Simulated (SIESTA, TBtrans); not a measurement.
**Transport through 2,6-naphthalenedithiolate between adatoms on two Au(111) faces, 3 x 3 cell**

Which level of theory is enough for the transmission of 2,6-naphthalenedithiolate between adatoms on two Au(111) faces, 3 x 3 cell? The current runs along the third cell vector; the first and last atoms are layers of the leads.

Main program and level: SIESTA 5.4.2 and TBtrans 5.4.2; PBE, numerical atomic orbitals (DZP), PseudoDojo norm-conserving files converted to PSML; other levels are named step by step, in the first sound run; inputs show where later runs differ.

## Step 1: Starting point

The cell holds 92 atoms: 74 Au, 2 S, 6 H and 10 C. Cell: a = 8.846 Å, b = 8.846 Å, c = 32.810 Å, α = 90.0°, β = 90.0°, γ = 60.0°. Regions: left electrode layer, 27 atoms (27 Au); scattering region, 38 atoms (20 Au, 2 S, 6 H and 10 C); right electrode layer, 27 atoms (27 Au). The structure's axis is c.

## Step 2: The electrode

First the electrode alone: a periodic run of one principal layer, saved for the self-energies. Its Fermi level is the reference for all that follows.

Contents of ELEC.fdf:

```
SystemLabel ELEC
NumberOfAtoms 27
NumberOfSpecies 4
%block ChemicalSpeciesLabel
  1 79 Au
  2 16 S
  3 1 H
  4 6 C
%endblock ChemicalSpeciesLabel
LatticeConstant 1.0 Ang
%block LatticeVectors
  8.845906 0.000000 0.000000
  4.422953 7.660779 0.000000
  0.000000 0.000000 7.222652
%endblock LatticeVectors
AtomicCoordinatesFormat Ang
%block AtomicCoordinatesAndAtomicSpecies
  0.000000 0.000000 1.203775 1
  1.474318 2.553593 1.203775 1
  2.948635 5.107186 1.203775 1
  2.948635 0.000000 1.203775 1
  4.422953 2.553593 1.203775 1
  5.897271 5.107186 1.203775 1
  5.897271 0.000000 1.203775 1
  7.371588 2.553593 1.203775 1
  8.845906 5.107186 1.203775 1
  1.474318 0.851198 3.611326 1
  2.948635 3.404791 3.611326 1
  4.422953 5.958384 3.611326 1
  4.422953 0.851198 3.611326 1
  5.897271 3.404791 3.611326 1
  7.371588 5.958384 3.611326 1
  7.371588 0.851198 3.611326 1
  8.845906 3.404791 3.611326 1
  10.320223 5.958384 3.611326 1
  2.948635 1.702395 6.018877 1
  4.422953 4.255988 6.018877 1
  5.897271 6.809581 6.018877 1
  5.897271 1.702395 6.018877 1
  7.371588 4.255988 6.018877 1
  8.845906 6.809581 6.018877 1
  8.845906 1.702395 6.018877 1
  10.320223 4.255988 6.018877 1
  11.794541 6.809581 6.018877 1
%endblock AtomicCoordinatesAndAtomicSpecies
XC.Functional GGA
XC.Authors PBE
PAO.BasisSize DZP
PAO.EnergyShift 0.01 Ry
PAO.SplitNorm 0.15
Mesh.Cutoff 300 Ry
ElectronicTemperature 300 K
Spin non-polarized
MaxSCFIterations 200
SCF.MustConverge true
SCF.DM.Tolerance 0.0001
SCF.H.Tolerance 0.001 eV
SCF.Mixer.Method Pulay
SCF.Mixer.Weight 0.05
SCF.Mixer.History 10
WriteMullikenPop 1
%block kgrid.MonkhorstPack
  4 0 0 0.0
  0 4 0 0.0
  0 0 14 0.0
%endblock kgrid.MonkhorstPack
Diag.ParallelOverK true
TS.HS.Save true
TS.DE.Save true
```

On the command line:

```bash
$ OMP_NUM_THREADS=1 mpirun -n 4 siesta ELEC.fdf > dzp.lead.out
```

Log:

```text
[set-up: chosen lines alone; mixer, timer, moment and ruler lines and repeats of a warning are left out throughout]
                           *  WELCOME TO SIESTA  *
reinit: Reading from file ELEC.fdf
reinit: System Label: ELEC
Semicore shell(s) with  8 electrons included in the valence for Au
%block PAO.Basis                 # Define Basis set
# WARNING: This information might be incomplete!
Au                    5                    # Species label, number of l-shells
 n=5   0   1                         # n, l, Nzeta
   2.437
   1.000
 n=6   0   2                         # n, l, Nzeta
   6.130      4.444
   1.000      1.000
 n=5   1   1                         # n, l, Nzeta
   2.867
   1.000
 n=6   1   1                         # n, l, Nzeta
   6.130
   1.000
 n=5   2   2                         # n, l, Nzeta
   4.668      3.122
   1.000      1.000
S                     2                    # Species label, number of l-shells
 n=3   0   2                         # n, l, Nzeta
   4.449      3.085
   1.000      1.000
 n=3   1   2 P   1                   # n, l, Nzeta, Polarization, NzetaPol
   5.501      3.851
   1.000      1.000
H                     1                    # Species label, number of l-shells
 n=1   0   2 P   1                   # n, l, Nzeta, Polarization, NzetaPol
   5.233      3.529
   1.000      1.000
C                     2                    # Species label, number of l-shells
 n=2   0   2                         # n, l, Nzeta
   4.484      3.048
   1.000      1.000
 n=2   1   2 P   1                   # n, l, Nzeta, Polarization, NzetaPol
   5.436      3.692
   1.000      1.000
%endblock PAO.Basis
siesta: System type = bulk
initatomlists: Number of atoms, orbitals, and projectors:     27   513   675
redata: Spin configuration                          = none
redata: Mesh Cutoff                                 =   300.0000 Ry
redata: Max. number of SCF Iter                     =      200
Total number of electrons:   513.000000
siesta: k-grid: Number of k-points = 124
Attempting to read DM from file... Failed...
InitMesh: MESH = 80 x 80 x 80 = 512000
InitMesh: Mesh cutoff (required, used) =   300.000   301.395 Ry
[...]
iscf     Eharris(eV)        E_KS(eV)     FreeEng(eV)     dDmax    Ef(eV) dHmax(eV)
   scf:    1  -108627.005085  -108759.407909  -108759.448964  1.796324  0.653290 11.994354
   scf:    2  -108798.777836  -108779.452378  -108779.488144  0.102115  0.378191 10.612743
   scf:    3  -108880.735139  -108849.945371  -108849.964465  0.660068 -1.448376  0.142286
   scf:    4  -108849.634711  -108849.823436  -108849.842462  0.023311 -1.532359  0.323848
   scf:    5  -108850.010333  -108849.955960  -108849.975327  0.023031 -1.576852  0.017772
   scf:    6  -108849.952146  -108849.954260  -108849.973635  0.001947 -1.564589  0.047842
   scf:    7  -108849.957882  -108849.956253  -108849.975537  0.001714 -1.565677  0.022636
   scf:    8  -108849.956871  -108849.956821  -108849.976017  0.002045 -1.568206  0.010495
mix: Pulay -- inversion failed, > SVD [rank/size] 3 / 7
   scf:    9  -108849.956893  -108849.956868  -108849.976076  0.000442 -1.566187  0.001778
   scf:   10  -108849.956864  -108849.956866  -108849.976079  0.000090 -1.566223  0.000473
SCF Convergence by DM+H criterion
max |DM_out - DM_in|         :     0.0000899296
max |H_out - H_in|      (eV) :     0.0004730189
SCF cycle converged after 10 iterations
[...]
siesta: E_KS(eV) =          -108849.9569
[...]
Max    0.017453    constrained
[...]
siesta: Final energy (eV):
siesta:  Band Struct. =  -16898.982549
siesta:       Kinetic =   31191.780470
siesta:       Hartree =   19979.681488
siesta:         Edftu =       0.000000
siesta:       Eso     =       0.000000
siesta:    Ext. field =       0.000000
siesta:         Exch. =  -18010.371969
siesta:         Corr. =   -1113.691169
siesta:     Bulk bias =       0.000000
siesta:   Exch.-corr. =  -19124.063138
siesta:  Ion-electron =  -74327.798215
siesta:       Ion-ion =  -66569.557471
siesta:       Ekinion =       0.000000
siesta: D3 dispersion =       0.000000
siesta:         Total = -108849.956866
siesta:         Fermi =      -1.566223
[...]
WARNING: BASIS_ENTHALPY and BASIS_HARRIS_ENTHALPY files are deprecated. They will be removed in future releases.
[...]
Mulliken Atomic Populations:
Atom #   charge [q] valence [e]  Species
     1    -0.000243   19.000243  Au
     2     0.000006   18.999994  Au
     3     0.000006   18.999994  Au
     4     0.000006   18.999994  Au
     5     0.000020   18.999980  Au
     6     0.000006   18.999994  Au
     7     0.000006   18.999994  Au
     8     0.000006   18.999994  Au
     9    -0.000070   19.000070  Au
    10     0.000094   18.999906  Au
    11     0.000011   18.999989  Au
    12     0.000094   18.999906  Au
    13     0.000011   18.999989  Au
    14     0.000011   18.999989  Au
    15     0.000065   18.999935  Au
    16     0.000094   18.999906  Au
    17     0.000065   18.999935  Au
    18     0.000065   18.999935  Au
    19    -0.000007   19.000007  Au
    20    -0.000007   19.000007  Au
    21    -0.000100   19.000100  Au
    22    -0.000007   19.000007  Au
    23     0.000023   18.999977  Au
    24     0.000023   18.999977  Au
    25    -0.000100   19.000100  Au
    26     0.000022   18.999978  Au
    27    -0.000100   19.000100  Au
--------------------
 Total     0.000000
[...]
Job completed
Job completed
```

It took 3.2 min on 4 MPI ranks of Arm Neoverse V1, shared host; peak memory 1.1 GiB.

Numbers from this step:

```yaml
free_energy: -108849.9761 eV
fermi_energy: -1.566 eV
orbitals: 513
largest_coupling_past_the_next_principal_layer: 0 eV
```

SIESTA lists orbital radii in bohr. The longest on the lead's atoms, 6.13 bohr, is 3.24 Å, so two such orbitals overlap up to 6.49 Å; the nearest atoms of layers two apart are 9.78 Å apart. The projectors of the pseudopotentials let the Hamiltonian reach a little farther than the overlap.

The open system couples each principal layer to its neighbours alone. The stored Hamiltonian has no element past the next layer.

## Step 3: Self-consistent junction, 0 V, case PBE, DZP

This step: PBE, numerical atomic orbitals (DZP), PseudoDojo norm-conserving files converted to PSML; periodic run of the junction (SIESTA 5.4.2).

The junction runs as a periodic cell, and its Hamiltonian is saved for the transmission.

Contents of DEV.fdf:

```
SystemLabel DEV
NumberOfAtoms 92
NumberOfSpecies 4
%block ChemicalSpeciesLabel
  1 79 Au
  2 16 S
  3 1 H
  4 6 C
%endblock ChemicalSpeciesLabel
LatticeConstant 1.0 Ang
%block LatticeVectors
  8.845906 0.000000 0.000000
  4.422953 7.660779 0.000000
  0.000000 0.000000 32.809873
%endblock LatticeVectors
AtomicCoordinatesFormat Ang
%block AtomicCoordinatesAndAtomicSpecies
  0.000000 0.000000 1.203775 1
  1.474318 2.553593 1.203775 1
  2.948635 5.107186 1.203775 1
  2.948635 0.000000 1.203775 1
  4.422953 2.553593 1.203775 1
  5.897271 5.107186 1.203775 1
  5.897271 0.000000 1.203775 1
  7.371588 2.553593 1.203775 1
  8.845906 5.107186 1.203775 1
  1.474318 0.851198 3.611326 1
  2.948635 3.404791 3.611326 1
  4.422953 5.958384 3.611326 1
  4.422953 0.851198 3.611326 1
  5.897271 3.404791 3.611326 1
  7.371588 5.958384 3.611326 1
  7.371588 0.851198 3.611326 1
  8.845906 3.404791 3.611326 1
  10.320223 5.958384 3.611326 1
  2.948635 1.702395 6.018877 1
  4.422953 4.255988 6.018877 1
  5.897271 6.809581 6.018877 1
  5.897271 1.702395 6.018877 1
  7.371588 4.255988 6.018877 1
  8.845906 6.809581 6.018877 1
  8.845906 1.702395 6.018877 1
  10.320223 4.255988 6.018877 1
  11.794541 6.809581 6.018877 1
  4.422953 2.553593 8.185672 1
  2.844355 3.028490 9.860450 2
  4.903204 4.223056 11.524733 3
[... 56 atom lines left out ...]
  5.897271 1.702395 31.606098 1
  7.371588 4.255988 31.606098 1
  8.845906 6.809581 31.606098 1
  8.845906 1.702395 31.606098 1
  10.320223 4.255988 31.606098 1
  11.794541 6.809581 31.606098 1
%endblock AtomicCoordinatesAndAtomicSpecies
XC.Functional GGA
XC.Authors PBE
PAO.BasisSize DZP
PAO.EnergyShift 0.01 Ry
PAO.SplitNorm 0.15
Mesh.Cutoff 300 Ry
ElectronicTemperature 300 K
Spin non-polarized
MaxSCFIterations 200
SCF.MustConverge true
SCF.DM.Tolerance 0.0001
SCF.H.Tolerance 0.001 eV
SCF.Mixer.Method Pulay
SCF.Mixer.Weight 0.05
SCF.Mixer.History 10
WriteMullikenPop 1
%block kgrid.MonkhorstPack
  4 0 0 0.0
  0 4 0 0.0
  0 0 2 0.0
%endblock kgrid.MonkhorstPack
%block TS.Elecs
  Left
  Right
%endblock TS.Elecs
%block TS.Elec.Left
  HS ELEC.TSHS
  chemical-potential Left
  semi-inf-direction -A3
  electrode-position 1
  bulk false
  Eta 0.0001 eV
  Out-of-core true
  tbt.Out-of-core false
%endblock TS.Elec.Left
%block TS.Elec.Right
  HS ELEC.TSHS
  chemical-potential Right
  semi-inf-direction +A3
  electrode-position end -1
  bulk false
  Eta 0.0001 eV
  Out-of-core true
  tbt.Out-of-core false
%endblock TS.Elec.Right
%block TS.ChemPots
  Left
  Right
%endblock TS.ChemPots
%block TS.ChemPot.Left
  mu V/2
  contour.eq
    begin
      C-Left
      T-Left
    end
%endblock TS.ChemPot.Left
%block TS.Contour.C-Left
  part circle
  from -130.0 eV + V/2 to -10 kT + V/2
  points 40
  method g-legendre
%endblock TS.Contour.C-Left
%block TS.Contour.T-Left
  part tail
  from prev to inf
  points 10
  method g-fermi
%endblock TS.Contour.T-Left
%block TS.ChemPot.Right
  mu -V/2
  contour.eq
    begin
      C-Right
      T-Right
    end
%endblock TS.ChemPot.Right
%block TS.Contour.C-Right
  part circle
  from -130.0 eV - V/2 to -10 kT - V/2
  points 40
  method g-legendre
%endblock TS.Contour.C-Right
%block TS.Contour.T-Right
  part tail
  from prev to inf
  points 10
  method g-fermi
%endblock TS.Contour.T-Right
TS.Elecs.Neglect.Principal true
TS.Contours.Eq.Pole 2.5 eV
%block TS.Contours.nEq
  neq
%endblock TS.Contours.nEq
%block TS.Contour.nEq.neq
  part line
  from -|V|/2 - 5 kT to |V|/2 + 5 kT
  delta 0.02 eV
  method mid-rule
%endblock TS.Contour.nEq.neq
SaveElectrostaticPotential true
DM.UseSaveDM true
SolutionMethod diagon
TS.HS.Save true
```

On the command line:

```bash
$ OMP_NUM_THREADS=1 mpirun -n 4 siesta DEV.fdf > dzp.scf0.out
```

Log:

```text
[set-up: chosen lines alone; mixer, timer, moment and ruler lines and repeats of a warning are left out throughout]
                           *  WELCOME TO SIESTA  *
reinit: Reading from file DEV.fdf
reinit: System Label: DEV
Semicore shell(s) with  8 electrons included in the valence for Au
# WARNING: This information might be incomplete!
siesta: System type = bulk
initatomlists: Number of atoms, orbitals, and projectors:     92  1592  1996
redata: Spin configuration                          = none
redata: Mesh Cutoff                                 =   300.0000 Ry
redata: Max. number of SCF Iter                     =      200
Total number of electrons:  1464.000000
siesta: k-grid: Number of k-points = 23
Attempting to read DM from file... Failed...
InitMesh: MESH = 80 x 80 x 360 = 2304000
InitMesh: Mesh cutoff (required, used) =   300.000   301.395 Ry
[...]
iscf     Eharris(eV)        E_KS(eV)     FreeEng(eV)     dDmax    Ef(eV) dHmax(eV)
   scf:    1  -296605.986040  -299265.754867  -299265.813328  1.900955  0.019695120.238157
   scf:    2  -287251.541549  -296858.781253  -296858.874262  1.920351 -1.272564186.155026
   scf:    3  -298866.238657  -300321.974109  -300322.056527  1.707862 -1.054263 48.067114
   scf:    4  -300590.686896  -300478.628969  -300478.725111  0.208192 -1.516165 25.005497
   scf:    5  -300631.066303  -300568.588189  -300568.702185  0.236979 -2.118268  8.397158
   scf:    6  -300120.099293  -300461.273149  -300461.342352  1.319963 -2.880410 45.310745
   scf:    7  -300644.823391  -300564.410868  -300564.504555  0.203099 -2.862235 29.155570
   scf:    8  -300492.721410  -300530.173692  -300530.269109  0.122250 -2.859133 35.064761
   scf:    9  -300354.907435  -300449.231128  -300449.295972  0.131706 -2.965851 47.948655
   scf:   10  -300659.127234  -300578.702613  -300578.775428  0.962778 -3.077451 33.433861
   scf:   11  -300666.537996  -300633.087001  -300633.148213  0.149838 -2.997655 14.851825
   scf:   12  -300630.895424  -300632.024547  -300632.087165  0.022119 -2.999711 15.577151
   scf:   13  -300604.346191  -300619.388711  -300619.471277  0.061667 -2.985938 20.907569
   scf:   14  -300632.731818  -300643.884155  -300643.948494  0.253756 -2.851209  5.364949
   scf:   15  -300646.273818  -300645.259023  -300645.327717  0.049270 -2.873388  3.076377
   scf:   16  -300643.365221  -300644.420488  -300644.487386  0.033025 -2.845261  4.960952
   scf:   17  -300643.316729  -300645.308720  -300645.383271  0.172056 -2.900310  3.895965
   scf:   18  -300644.505940  -300645.385564  -300645.456657  0.102469 -2.894632  2.479003
   scf:   19  -300639.857775  -300644.220274  -300644.291974  0.137271 -2.876421  5.465591
   scf:   20  -300644.784516  -300645.950299  -300646.020610  0.160816 -2.841686  1.638467
   scf:   21  -300646.053641  -300646.005780  -300646.076169  0.005594 -2.843318  1.459700
   scf:   22  -300646.170182  -300646.149173  -300646.221538  0.038550 -2.851440  0.346822
   scf:   23  -300645.246440  -300645.860051  -300645.934105  0.069120 -2.845636  1.937434
   scf:   24  -300645.702351  -300646.104786  -300646.176156  0.091768 -2.835208  0.890101
   scf:   25  -300646.175200  -300646.173012  -300646.245851  0.031680 -2.835444  0.084143
   scf:   26  -300646.172625  -300646.173090  -300646.246053  0.002593 -2.837027  0.099724
   scf:   27  -300646.171794  -300646.173956  -300646.246826  0.004659 -2.837780  0.109490
   scf:   28  -300646.156852  -300646.170405  -300646.243748  0.012411 -2.839892  0.236694
   scf:   29  -300646.170148  -300646.174823  -300646.247858  0.010435 -2.839128  0.103470
   scf:   30  -300646.175181  -300646.175517  -300646.248727  0.004098 -2.840436  0.023673
   scf:   31  -300646.175605  -300646.175601  -300646.248837  0.000484 -2.841716  0.011909
   scf:   32  -300646.175480  -300646.175567  -300646.248841  0.000959 -2.842239  0.016825
   scf:   33  -300646.175621  -300646.175604  -300646.248873  0.000305 -2.842841  0.002648
   scf:   34  -300646.175602  -300646.175603  -300646.248877  0.000121 -2.843175  0.001829
   scf:   35  -300646.175597  -300646.175600  -300646.248879  0.000091 -2.843393  0.001781
   scf:   36  -300646.175595  -300646.175598  -300646.248880  0.000039 -2.843483  0.001287
   scf:   37  -300646.175595  -300646.175597  -300646.248880  0.000017 -2.843529  0.000853
SCF Convergence by DM+H criterion
max |DM_out - DM_in|         :     0.0000170202
max |H_out - H_in|      (eV) :     0.0008532070
SCF cycle converged after 37 iterations
[...]
siesta: E_KS(eV) =          -300646.1756
[...]
Max    2.204701    constrained
[...]
[... cut ...]
[...]
siesta: Final energy (eV):
siesta:  Band Struct. =  -48541.413449
siesta:       Kinetic =   86928.524754
siesta:       Hartree = 1024186.284525
siesta:         Edftu =       0.000000
siesta:       Eso     =       0.000000
siesta:    Ext. field =       0.000000
siesta:         Exch. =  -50102.998745
siesta:         Corr. =   -3113.927676
siesta:     Bulk bias =       0.000000
siesta:   Exch.-corr. =  -53216.926421
siesta:  Ion-electron =-2145372.475061
siesta:       Ion-ion =  786828.416606
siesta:       Ekinion =       0.000000
siesta: D3 dispersion =       0.000000
siesta:         Total = -300646.175597
siesta:         Fermi =      -2.843529
[...]
WARNING: BASIS_ENTHALPY and BASIS_HARRIS_ENTHALPY files are deprecated. They will be removed in future releases.
[...]
dhscf: Vacuum level (max, mean) =    1.905273    1.680385 eV
[...]
Job completed
Job completed
```

It took 67 min on 4 MPI ranks; peak memory 1.8 GiB.

This step gave:

- free energy: -300646.2489 eV
- Fermi energy: -2.844 eV
- orbitals: 1592

This run is periodic; the leads' self-energies come in only at the next step. The largest force on an atom between the electrode layers is 2.6 eV/Å, so this geometry lies well off its minimum at this level.

[end of part 1 of 2]

[Logs are printed without paths, hosts, clocks, repeated set-up lines and the standing remarks that a program may print on its own settings, such as how far it seeks lower states.]

[Hosts, paths, dates, database ids (printed as entryN), source tags and the programs' standing remarks are cut or masked in the printed files.]

[The hand estimate by Mott's formula is printed only where it lies within 25 % of the full integral.]
